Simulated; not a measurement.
The electronic bands computed for Sn wire along [110], 6 atoms a period, H-terminated.

Computed with an electronic-structure code: DFT r2SCAN, plane waves, PAW; bands of a perfect wire at the PBE geometry; PAW set soft_1. Settings: cutoff 500 eV, 1×1×13 k-mesh, Fermi-Dirac occupations, smearing width 0.05 eV, PAW set soft 1.

The electronic bands at the labelled points (eV, zero at the Fermi level):

```csv
point,band 43,band 44,band 45,band 46,band 47,band 48,band 49,band 50
Γ,-1.94,-1.86,-1.33,-0.93,0.93,1.07,1.19,2.59
halfway,-2.74,-2.43,-2.12,-1.93,2.08,2.36,2.48,2.96
Z,-3.21,-2.91,-2.28,-2.27,1.91,2.15,2.54,2.64
```

Q: Describe the result.

The 92 valence electrons fill 46 bands exactly, which allows a gap. On this path the gap is direct, 1.86 eV, with the valence top at Γ and the conduction bottom at Γ.

Measured cost: 2.5 min on 4 threads of Arm Neoverse V1, shared host (SCF and bands, r2SCAN, Sn3H4, 14 atoms, k-mesh 1×1×13, cutoff 500 eV).

[Logs are printed without paths, hosts, clocks, repeated set-up lines and the standing remarks that a program may print on its own settings, such as how far it seeks lower states.]

[Hosts, paths, dates, database ids (printed as entryN), source tags and the programs' standing remarks are cut or masked in the printed files.]
